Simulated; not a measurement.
# How well the gap of InAs (F-43m) can be computed

Aim: a best estimate of the quasiparticle gap of InAs (F-43m), with each correction and its cost laid out.

Calculated with an electronic-structure code; density functionals, hybrids, G0W0, plane waves, PAW.

The database entry behind the starting cell differs from later determinations by our own check (about 0.4 % short), so it need not match the best structure at ambient conditions.

## (1) Set-up

The structure is cubic, space group F-43m (No. 216). The conventional cell has a = 6.036 Å, b = 6.036 Å, c = 6.036 Å, α = 90.00°, β = 90.00°, γ = 90.00°. In has 4 As at 2.61 Å nearest. Nearest to As lie 4 In at 2.61 Å. Farther neighbours are not listed.

The cell and positions come from the Crystallography Open Database and are kept as given unless a step says otherwise.

## (2) r2SCAN bands

The cheap functional maps the bands first; the places of the edges decide which points the dearer methods must see.

This step: DFT, r2SCAN, plane waves, PAW; PAW set soft_1.

input.yaml reads:

```yaml
crystal:
  lattice:
    - [0.0, 3.018, 3.018]
    - [3.018, 0.0, 3.018]
    - [3.018, 3.018, 0.0]
  atoms:
    - { symbol: In, position: [0.0, 0.0, 0.0] }
    - { symbol: As, position: [0.25, 0.25, 0.25] }
kpoints:
  mp_grid: { grid: [6, 6, 6] }
  band_path:
    path:
      - [[0.0, 0.0, 0.0], [-0.5, -0.5, 0.0], [-0.375, -0.375, 0.25]]
      - [[-0.375, 0.0, 0.375], [0.0, 0.0, 0.0], [0.0, 0.0, 0.5], [-0.5, -0.25, 0.25], [-0.5, -0.5, 0.0]]
    npoints: 10
hamiltonian:
  xc: r2scan
  pseudopotentials: { kind: paw, paw: { folder: soft_1 } }
scf:
  occupations: { method: fermi_dirac, width: 0.02 }
  n_extra_bands: 4
output:
  eigenvalues: true
  write_density: true
  write_potential: true
  elf: true
  volumetric_format: npy
```

On the command line:

```bash
$ dft run input.yaml --threads 3 --pin off --max-ram 92160MiB --backend cuda --events-out ev --progress --plain --runs-dir out --devices 1 --max-vram 13GiB
```

Numbers of over 12 decimals in the logs are rounded to 6 here.

Output:

```text
scf.n_extra_bands = 4 over 14 filled bands (N_el = 28.0): the run solves 18 bands
GPUs: using 1 of 1 available (devices: 1).
Engine: dft, x86_64-unknown-linux-gnu
Pseudopotentials: kind: paw
Pseudopotential: In, paw, valence charge 13, recommended cutoff 500 eV (meta_gga), soft_1/In.paw
Pseudopotential: As, paw, valence charge 15, recommended cutoff 500 eV (meta_gga), soft_1/As.paw
Functional definition: r2SCAN
  parameter k0 = 0.174
  parameter k1 = 0.065
  parameter a1 = 4.9479
  exchange = r2scan_x(k0 = k0, k1 = k1, a1 = a1)
  correlation = r2scan_c
device memory: the entry about to start is reckoned to put 1.1 GiB on a device that reports 41.1 GiB free (of which the cap on the GPU budget leaves the run 13.0 GiB)
GPU FFT provider: cuFFT
GPU libraries: cuBLAS 13.8.2, cuFFT 12.4.0, cuSOLVER 12.3.4
Crystal: 2 atoms, lattice volume = 54.978 Å³
Basis set: ecut = 500 eV, 1411 PW (Γ), exchange–correlation on 128×128×128 points (64 copies of the dense FFT grid, shifted against one another)
Bands: 18, of which v1, the nominal top of the filled ones, is band 14 counted from 1 (13 counted from 0)
Symmetry: 24 space group operations
Space group: F-43m (ITA 216), of the structure as read, at distance tolerance 3.8e-5 Å
k-points: 16 of 216 (time reversal used)
Non-local potential: In, projectors of the file, l = 0: 2, l = 1: 2, l = 2: 2, l = 3: 1
Non-local potential: As, projectors of the file, l = 0: 2, l = 1: 2, l = 2: 3, l = 3: 1
PAW form: soft (Blöchl's): semilocal exchange-correlation on the pseudo side does not see the compensation charge
PAW frozen core: In, regenerated for the run's functional (the file was generated under x = pbe(κ = 0.804, μ = 0.219515), c = pbe(β = 0.066725))
PAW frozen core: As, regenerated for the run's functional (the file was generated under x = pbe(κ = 0.804, μ = 0.219515), c = pbe(β = 0.066725))
PAW one-centre angular grid: In, 590 points (default); XC on 160 Gauss nodes
PAW one-centre angular grid: As, 590 points (default); XC on 160 Gauss nodes
Initial density: superposition of atomic densities (chi_scale 0.1, normalization cell, long waves kept (reshape's long-wave potential 0.00 eV rms))
Initial wavefunctions: pseudopotential atomic-orbital guess
GPU buffer pool allocated for 32768 grid points (all kernels)
GPU transforms: local potential: pruned to the plane-wave sphere, on 30×32×32; band sums: pruned to the plane-wave sphere, on 32×32×32
Functional: x = r2scan, c = r2scan; τ floored in thin density (d = 2e-4 eV/Å³)
iter 1 solved again at ethr=1.73e-3 eV; its pass at ethr=3.10e-3 eV (dr2=4.86e-1 eV) is discarded
SCF iter   1: F=—  HF=-10477.209345 eV  |F-HF|=—  |Δ(HF+E_count)|=         —  Δρ=3.31e-2  dr2=4.90e-1  dr2_τ=1.25e-2  ethr=1.73e-3  ⟨swp⟩=1.0  Hψ=1885  notcnv=0
preconditioner: auto → none  [insulator: Δε(μ)=0.209 eV  Ē_g=15.610 eV  σ=0.020 eV  W_gap=0.99  n_scr=14 (ndim 8)  ℏωp=21.2 eV  f_vac=0.007  D(μ)=0.01/eV (n_scr^D=0)  ε∞_Penn≈2.9]
SCF iter   2: F=—  HF=-10477.212728 eV  |F-HF|=—  |Δ(HF+E_count)|=   3.38e-3  Δρ=1.55e-2  dr2=8.84e-2  dr2_τ=1.11e-3  ethr=1.73e-3  ⟨swp⟩=2.1  Hψ=392  notcnv=0
SCF iter   3: F=—  HF=-10477.222303 eV  |F-HF|=—  |Δ(HF+E_count)|=   9.58e-3  Δρ=2.61e-3  dr2=5.92e-3  dr2_τ=1.57e-4  ethr=3.16e-4  ⟨swp⟩=2.4  Hψ=700  notcnv=0
SCF iter   4: F=—  HF=-10477.219496 eV  |F-HF|=—  |Δ(HF+E_count)|=   2.81e-3  Δρ=8.10e-4  dr2=2.19e-4  dr2_τ=6.62e-6  ethr=2.12e-5  ⟨swp⟩=2.9  Hψ=610  notcnv=0
SCF iter   5: F=—  HF=-10477.219581 eV  |F-HF|=—  |Δ(HF+E_count)|=   8.48e-5  Δρ=2.29e-4  dr2=1.00e-5  dr2_τ=3.84e-7  ethr=7.82e-7  ⟨swp⟩=2.0  Hψ=450  notcnv=0
SCF iter   6: F=—  HF=-10477.219585 eV  |F-HF|=—  |Δ(HF+E_count)|=   3.77e-6  Δρ=7.16e-5  dr2=1.13e-6  dr2_τ=3.66e-8  ethr=3.58e-8  ⟨swp⟩=2.0  Hψ=512  notcnv=0
SCF iter   7: F=-10477.219585 eV  HF=-10477.219585 eV  |F-HF|=3.63e-9  |Δ(HF+E_count)|=   5.35e-7  Δρ=3.23e-6  dr2=6.30e-9  dr2_τ=1.33e-10  ethr=3.57e-10  ⟨swp⟩=2.9  Hψ=1299  notcnv=0
SCF 1 converged in 7 iterations: F = -10477.219585 eV  dr2 = 6.30e-9
[...]
device memory: the entry about to start is reckoned to put 1.5 GiB on a device that reports 38.9 GiB free (of which the cap on the GPU budget leaves the run 13.0 GiB)
NSCF: frozen V_eff on 62 k-points, pencils in batches of 32, up to order 80
SCF converged after 7 iterations
Free energy (F): -10477.219585 eV
Harris-Foulkes:  -10477.219585 eV  (|F-HF|=3.63e-9)
Internal energy: -10477.219580 eV  (E = F + TS)
E sigma→0 (E₀):  -10477.219583 eV
Entropy (-TS):   -0.000005 eV (-0.003 meV/atom)
Fermi energy:    7.671386 eV
--- Per-component energies (eV) ---
  E_band       = -333.440480
  E_kinetic    = 317.030316
  E_local      = -3472.620417  (includes V_loc(G=0)·N_el)
  E_nonlocal   = -65.637225
  E_hartree    = 1731.191909
  E_xc         = -197.829785
  E_vxc        = -173.149549  (∫ρ·V_xc dr)
  E_paw        = -6261.063057  (= ΣΔE_a)
  E_vpaw       = -412.082216  (= ΣTr[D̂ρ^β])
  E_aug_tail   = -0.000058  (compensation charges beyond the density's cutoff)
  E_vtau       = 10.638539  (kinetic-family band-sum trace: ∫τ·v_τ [+ j·A + Jᵃ·Aᵃ] dr)
  E_ewald      = -2527.799418
  E_core_change = -0.491845  (= ΣΔE_core)
  E_smearing   = -0.000005  (= −TS)
  E_closure    = 0.000000  (closes the sum)
  Σ components = -10477.219585   (vs F -10477.219585, Δ=0.00e0)
--- Band table (eV; the first three rows and the last of 16) ---
  k-point 0: bands = [... 10 lower, -4.8078, 7.5224, 7.5224, 7.5224, 7.7984, 11.8032, 11.8032, 11.8032]
  k-point 1: bands = [... 10 lower, -4.5075, 5.0759, 7.2007, 7.2007, 9.1444, 12.2407, 12.2631, 12.2631]
  k-point 2: bands = [... 10 lower, -3.7628, 2.7072, 6.7037, 6.7037, 9.0167, 12.6282, 12.6282, 14.1479]
  k-point 15: bands = [... 10 lower, -2.6355, 1.6780, 4.6154, 4.6837, 10.9264, 11.3197, 14.4847, 15.0197]
```

Wall time 7.8 s (1 × NVIDIA H100 80GB HBM3 (shared by 6 runs) with 3 threads of AMD EPYC 7R13 (Zen 3), shared host); peak memory 0.99 GiB; 4.9 s of CPU time.

This step gave:

| Quantity | Value |
| --- | --- |
| filled bands | 14 |
| gap | 0.2759 eV |
| valence top at | Γ |
| conduction bottom at | Γ |
| least direct gap | 0.2759 eV |

The gap is direct, at Γ.

Electronic bands along the path, in eV, zero at the top of the highest nominally filled band:

```tsv
point	band 11	band 12	band 13	band 14	band 15	band 16	band 17	band 18
Γ	-12.33	0.00	0.00	0.00	0.28	4.28	4.28	4.28
halfway	-11.48	-3.68	-1.47	-1.47	2.58	3.15	6.75	6.75
X	-10.20	-5.96	-2.41	-2.41	1.82	2.36	9.87	9.99
halfway	-10.19	-5.92	-2.83	-2.31	2.10	3.00	8.89	9.20
U	-10.22	-5.81	-3.38	-2.02	2.42	4.65	7.89	7.95
jump to K	-10.22	-5.81	-3.38	-2.02	2.42	4.65	7.89	7.95
halfway	-11.40	-4.10	-2.08	-0.60	2.75	4.90	5.20	5.53
Γ	-12.33	0.00	0.00	0.00	0.28	4.28	4.28	4.28
halfway	-11.69	-3.71	-0.59	-0.59	1.63	5.02	5.02	5.61
L	-10.77	-5.90	-1.02	-1.02	1.34	5.05	5.05	7.30
halfway	-10.49	-5.74	-2.80	-1.70	3.19	4.40	6.25	7.60
W	-10.14	-5.80	-3.06	-2.96	4.59	4.63	5.52	6.52
halfway	-10.17	-5.88	-2.75	-2.71	2.77	3.24	7.91	8.24
X	-10.20	-5.96	-2.41	-2.41	1.82	2.36	9.87	9.99
```

The electronic bands as a text plot (rows in eV, shown from -8.0 to 4.3 only):

```
    4.0 |+++                        ++++                +   +
    3.5 |   +           +                              +    ++
    3.0 |    +++++     +    +++++                    ++      ++
    2.5 |   +  ++ +++++  +++     +                  +         +++
    2.0 |        ++++++++         ++               +           ++
    1.5 |  +                        +    ++++++++++
    1.0 | +                          +  +
    0.4 |+                            ++
   -0.1 |**                       *********
   -0.6 | ***                   **  **  *  ***
   -1.1 |    **              ***  **          *******
   -1.6 |  *   **          **    *  *    *         * **
   -2.1 |   *    ***   ****     *         *         *  **
   -2.6 |           ****       *  **                 **  *  *****
   -3.1 |    **         *** ***  *         *           ******
   -3.7 |      *           *                *
   -4.2 |       *               *            *
   -4.7 |                      *
   -5.2 |        *           **               *
   -5.7 |         *** *******                  *****************
   -6.2 |            *                                          *
   -6.7 |
   -7.2 |
   -7.7 |
         Γ           X  U|K            Γ         L        W     X
```

Valence density in the ac plane of a cell with a along [110], b along [-110] and c along [001] of the cube at fractional y = 0.000, with atoms of In and As within 0.2 Å of it. It is the smooth field of the valence electrons, not physical close to the nuclei.

Ten steps, logarithmic in the rise over the least value, from '_' (0 e/Å³) to '@' (33 e/Å³), each cell a mean:
```
**++--............::==****++--............::==**
==--::..::::::::....::====--::..::::::::....::==
......::--****==::............::--****==::......
____..::==@@@@##::..________..::==@@@@##::..____
______..==%%@@**::..__________..==%%@@**::..____
______..::--==::..____________..::--==::..______
________........________________........________
________________________________________________
________________________________________________
________________________________________________
________________________________________________
________________________________________________
..______________________..______________________
--::..______________..::--::..______________..::
**==::____________..--++**==::____________..--++
##**--..__________::++**##**--..__________::++**
```
Columns run along a (8.5 Å), rows up along c (6.0 Å), edges of the conventional cell, whose origin can differ from the input's. Atoms in or near the plane, at fractional coordinates: In at (0.50, 0.00), In at (0.00, 0.00), As at (0.75, 0.75), As at (0.25, 0.75).

Electrostatic potential energy in the ac plane of a cell with a along [110], b along [-110] and c along [001] of the cube at fractional y = 0.000, with atoms of In and As within 0.2 Å of it. With pseudopotentials it is smooth inside the atoms' cores, unlike the true potential.

Values in eV, 9 rows by 16 columns, each cell a mean:
```
-28 -15   4   3   1   5  -8 -27 -28 -15   4   3   1   5  -8 -27
 -2   4  -3   1   4  -5   4   0  -2   4  -3   1   4  -5   4   0
 10   9  -4   5   9  -5   7  10  10   9  -4   5   9  -5   7  10
 12  11   7  -2  -3   4  10  12  12  11   7  -2  -3   4  10  12
 12  12  11  10  10  11  12  12  12  12  11  10  10  11  12  12
 12  12  11  11  11  11  12  12  12  12  11  11  11  11  12  12
  9  10  11  11  11  11  10   9   9  10  11  11  11  11  10   9
-10   1   9  11  11  10   4  -8 -10   1   9  11  11  10   4  -8
-29 -19   4  10  10   7 -11 -29 -29 -19   4  10  10   7 -11 -29
```
Columns run along a (8.5 Å; values clipped at the 3rd and 97th percentile), rows up along c (6.0 Å), edges of the conventional cell, whose origin can differ from the input's. Atoms in or near the plane, at fractional coordinates: In at (0.50, 0.00), In at (0.00, 0.00), As at (0.75, 0.75), As at (0.25, 0.75).

## (3) r2SCAN+SOC

The many-body steps leave out spin-orbit coupling, so its effect is taken from a two-component run, with twice the bands.

This step: DFT, r2SCAN with spin-orbit coupling, plane waves, PAW; PAW set soft_1.

input.yaml reads:

```yaml
crystal:
  lattice:
    - [0.0, 3.018, 3.018]
    - [3.018, 0.0, 3.018]
    - [3.018, 3.018, 0.0]
  atoms:
    - { symbol: In, position: [0.0, 0.0, 0.0] }
    - { symbol: As, position: [0.25, 0.25, 0.25] }
kpoints:
  mp_grid: { grid: [6, 6, 6] }
  band_path:
    path:
      - [0.0, 0.0, 0.0]
      - [-0.5, -0.5, 0.0]
      - [-0.375, -0.375, 0.25]
      - [-0.375, 0.0, 0.375]
      - [0.0, 0.0, 0.5]
      - [-0.5, -0.25, 0.25]
    npoints: 1
hamiltonian:
  xc: r2scan
  pseudopotentials: { kind: paw_fr, paw: { folder: soft_1 } }
scf:
  occupations: { method: fermi_dirac, width: 0.02 }
  n_extra_bands: 8
magnetization:
  noncollinear: true
  spin_orbit: true
output:
  eigenvalues: true
```

Output:

```text
[...]
GPUs: using 1 of 1 available (devices: 1).
[...]
non-collinear run that drives no moment, with spin-orbit: no starting moment large enough to seed its density (crystal.atoms[].spin), no starting occupations that ask for one, no magnetisation constraint and no magnetic field, so the semilocal B_xc is pinned to zero
[...]
GPU FFT provider: cuFFT
[...]
k-point 0: bands = [... 24 lower, 7.6311, 7.6311, 7.6311, 7.6311, 7.8013, 7.8013, 11.4847, 11.4847, ... 4 higher]
  k-point 1: bands = [... 24 lower, 7.0793, 7.0793, 7.3062, 7.3180, 9.1406, 9.1406, 12.0401, 12.0401, ... 4 higher]
  k-point 2: bands = [... 24 lower, 6.5761, 6.5761, 6.8135, 6.8236, 9.0137, 9.0137, 12.5079, 12.5079, ... 4 higher]
  k-point 15: bands = [... 24 lower, 4.5661, 4.6186, 4.6515, 4.7360, 10.8824, 10.9603, 11.2743, 11.3628, ... 4 higher]
[key lines of the parts left out:]
SCF converged after 7 iterations
Magnetization: |M| = 0.0000 μB,  M = (+0.0000, +0.0000, +0.0000) μB
Free energy (F): -10464.592043 eV
Fermi energy:    7.723236 eV
```

Elapsed: 7.5 s, on 1 × NVIDIA H100 80GB HBM3 (shared by 6 runs) with 3 threads; peak memory 1.1 GiB; 7.8 s of CPU time.

This step gave:

* gap: 0.1702 eV
* valence top at: Γ
* conduction bottom at: Γ
* least direct gap: 0.1702 eV

The gap stands −0.11 eV against r2SCAN.

## (4) HSE06

The screened hybrid is the usual rung above semilocal functionals: a quarter of exact exchange, cut off beyond a few ångström.

This step: DFT, HSE06, plane waves, PAW; PAW set soft_1.

input.yaml, the sections that differ from step 3:

```yaml
kpoints:
  mp_grid: { grid: [4, 4, 4] }
  band_path:
    path:
      - [0.0, 0.0, 0.0]
      - [-0.5, -0.5, 0.0]
      - [-0.375, -0.375, 0.25]
      - [-0.375, 0.0, 0.375]
      - [0.0, 0.0, 0.5]
      - [-0.5, -0.25, 0.25]
    npoints: 1
hamiltonian:
  xc: hse06
  pseudopotentials: { kind: paw, paw: { folder: soft_1 } }
scf:
  occupations: { method: fixed }
  n_extra_bands: 4
# crystal, output: as in step 3
# magnetization: removed
```

Output:

```text
[...]
GPUs: using 1 of 1 available (devices: 1).
[...]
davidson cushion auto → on  (no smearing: the cushion is to keep the highest requested band from converging to the state above it; pin scf.eigensolver.cushion to override)
[...]
GPU FFT provider: cuFFT
GPU libraries: cuBLAS 13.8.2, cuFFT 12.4.0, cuSOLVER 12.3.4
Crystal: 2 atoms, lattice volume = 54.978 Å³
Basis set: ecut = 420 eV, 1067 PW (Γ)
[...]
E sigma→0 (E₀):  -10459.606501 eV
Fermi energy:    7.373589 eV
[...]
--- Band table (eV; the first three rows and the last of 8) ---
  k-point 0: bands = [... 10 lower, -5.6602, 7.3736, 7.3736, 7.3736, 7.9877, 12.0431, 12.0431, 12.0431]
  k-point 1: bands = [... 10 lower, -4.9967, 3.4617, 6.7550, 6.7550, 9.3712, 12.8076, 12.8076, 13.4242]
  k-point 2: bands = [... 10 lower, -4.0278, 1.0908, 6.2922, 6.2922, 9.0614, 12.8316, 12.8316, 15.0907]
  k-point 7: bands = [... 10 lower, -3.3581, 1.1997, 4.1473, 4.2594, 12.3660, 12.5533, 13.2806, 14.2274]
[key lines of the parts left out:]
Free energy (F): -10459.606501 eV
```

The job ended after 12 s (1 × NVIDIA H100 80GB HBM3 (shared by 6 runs) with 3 threads; peak memory 1.1 GiB).

This step gave:

| Item | Value |
| --- | --- |
| gap | 0.6141 eV |
| valence top at | Γ |
| conduction bottom at | Γ |
| least direct gap | 0.6141 eV |

The gap stands +0.34 eV against r2SCAN.

## (5) HSE06+SOC

This step: DFT, HSE06 with spin-orbit coupling, plane waves, PAW; PAW set soft_1.

input.yaml, the sections that differ from step 4:

```yaml
hamiltonian:
  xc: hse06
  pseudopotentials: { kind: paw_fr, paw: { folder: soft_1 } }
scf:
  occupations: { method: fermi_dirac, width: 0.02 }
  n_extra_bands: 8
magnetization:
  noncollinear: true
  spin_orbit: true
output:
  eigenvalues: true
  write_density: true
  write_potential: true
  elf: true
  volumetric_format: npy
# crystal, kpoints: as in step 4
```

Output:

```text
[...]
GPUs: using 1 of 1 available (devices: 1).
[...]
GPU FFT provider: cuFFT
GPU libraries: cuBLAS 13.8.2, cuFFT 12.4.0, cuSOLVER 12.3.4
Crystal: 2 atoms, lattice volume = 54.978 Å³
Basis set: ecut = 420 eV, 1067 PW (Γ)
Bands: 36, of which v1, the nominal top of the filled ones, is band 28 counted from 1 (27 counted from 0)
Symmetry: 24 space group operations + 24 with time reversal
[...]
--- Band table (eV; the first three rows and the last of 8) ---
  k-point 0: bands = [... 24 lower, 7.4989, 7.4989, 7.4989, 7.4989, 7.9893, 7.9893, 11.7191, 11.7191, ... 4 higher]
  k-point 1: bands = [... 24 lower, 6.6147, 6.6147, 6.8786, 6.8911, 9.3660, 9.3660, 12.6609, 12.6609, ... 4 higher]
  k-point 2: bands = [... 24 lower, 6.1471, 6.1471, 6.4252, 6.4252, 9.0596, 9.0596, 12.7378, 12.7378, ... 4 higher]
  k-point 7: bands = [... 24 lower, 4.0850, 4.1805, 4.1985, 4.3260, 12.3276, 12.3685, 12.5126, 12.6277, ... 4 higher]
[key lines of the parts left out:]
Magnetization: |M| = 0.0000 μB,  M = (+0.0000, +0.0000, +0.0000) μB
Free energy (F): -10456.933508 eV
Fermi energy:    7.751071 eV
```

Elapsed: 31 s, on 1 × NVIDIA H100 80GB HBM3 (shared by 6 runs) with 3 threads; peak memory 1.4 GiB; 37 s of CPU time.

Numbers from this step:

* gap: 0.4905 eV
* valence top at: Γ
* conduction bottom at: Γ
* least direct gap: 0.4905 eV

The gap stands −0.12 eV against HSE06.

[end of part 1 of 2]

[Paths, hosts, dates, memory and timing lines, banners, echoed tables and standing remarks are left out of the program output.]

[Logs are printed without paths, hosts, clocks, repeated set-up lines and the standing remarks that a program may print on its own settings, such as how far it seeks lower states.]

[Runs of the session that timed out or met a known fault of the program may be left out.]

[Cells called generated may have been cut or substituted from an entry of the Crystallography Open Database or the Materials Project.]

[Hosts, paths, dates, database ids (printed as entryN), source tags and the programs' standing remarks are cut or masked in the printed files.]
